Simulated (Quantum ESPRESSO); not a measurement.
# Energy and gap at +3 % biaxial strain: 1T-SiS2, 1 layer

How the rows were computed: Quantum ESPRESSO 7.5 driven by ASE, PBE, GBRV ultrasoft, ESM (bc1); atomic heights clamped; cell area 9.432 Å² at zero strain.

```tsv
strain (%)	energy (meV a cell)	gap on the mesh (eV)
−3	87.04	1.370
−1.5	20.72	1.394
0	0.00	1.412
+1.5	19.38	1.426
```

To predict: What are energy and gap at +3 %, and how stiff is the sheet?

**Worked estimate.** About zero, E'' = (20.72 + 19.38 − 2 × 0.00)/1.5² = 17.82 meV per %² and E' = (19.38 − 20.72)/3 = −0.45 meV per %. With E = A K ε², where K = (C11 + C22)/2 + C12 (C11 + C12 for a hexagonal sheet), K = 17.82 × 10/(2 × 9.432) × 16.02 = 151 N/m. The parabola gives E(+3 %) = 0.00 + 3 × (−0.45) + 4.5 × 17.82 = 78.9 meV. Continuing the last slope, the gap is 2 × 1.426 − 1.412 = 1.440 eV.

What the calculation gave: E = 74.5 meV and the gap 1.436 eV. The parabola misses by +4.4 meV, too high, since bonds soften under tension. The gap's line misses by +0.004 eV.

Caveats: Clamped heights stiffen sheets with several planes. Semilocal gap, no spin-orbit coupling.

Run time: 3.3 min on 2 MPI ranks of Arm Neoverse V1, shared host (Quantum ESPRESSO, whole script of 5 runs, PBE, SiS2, k-mesh 12×12×1, cutoff 40 Ry).

[Logs are printed without paths, hosts, clocks, repeated set-up lines and the standing remarks that a program may print on its own settings, such as how far it seeks lower states.]
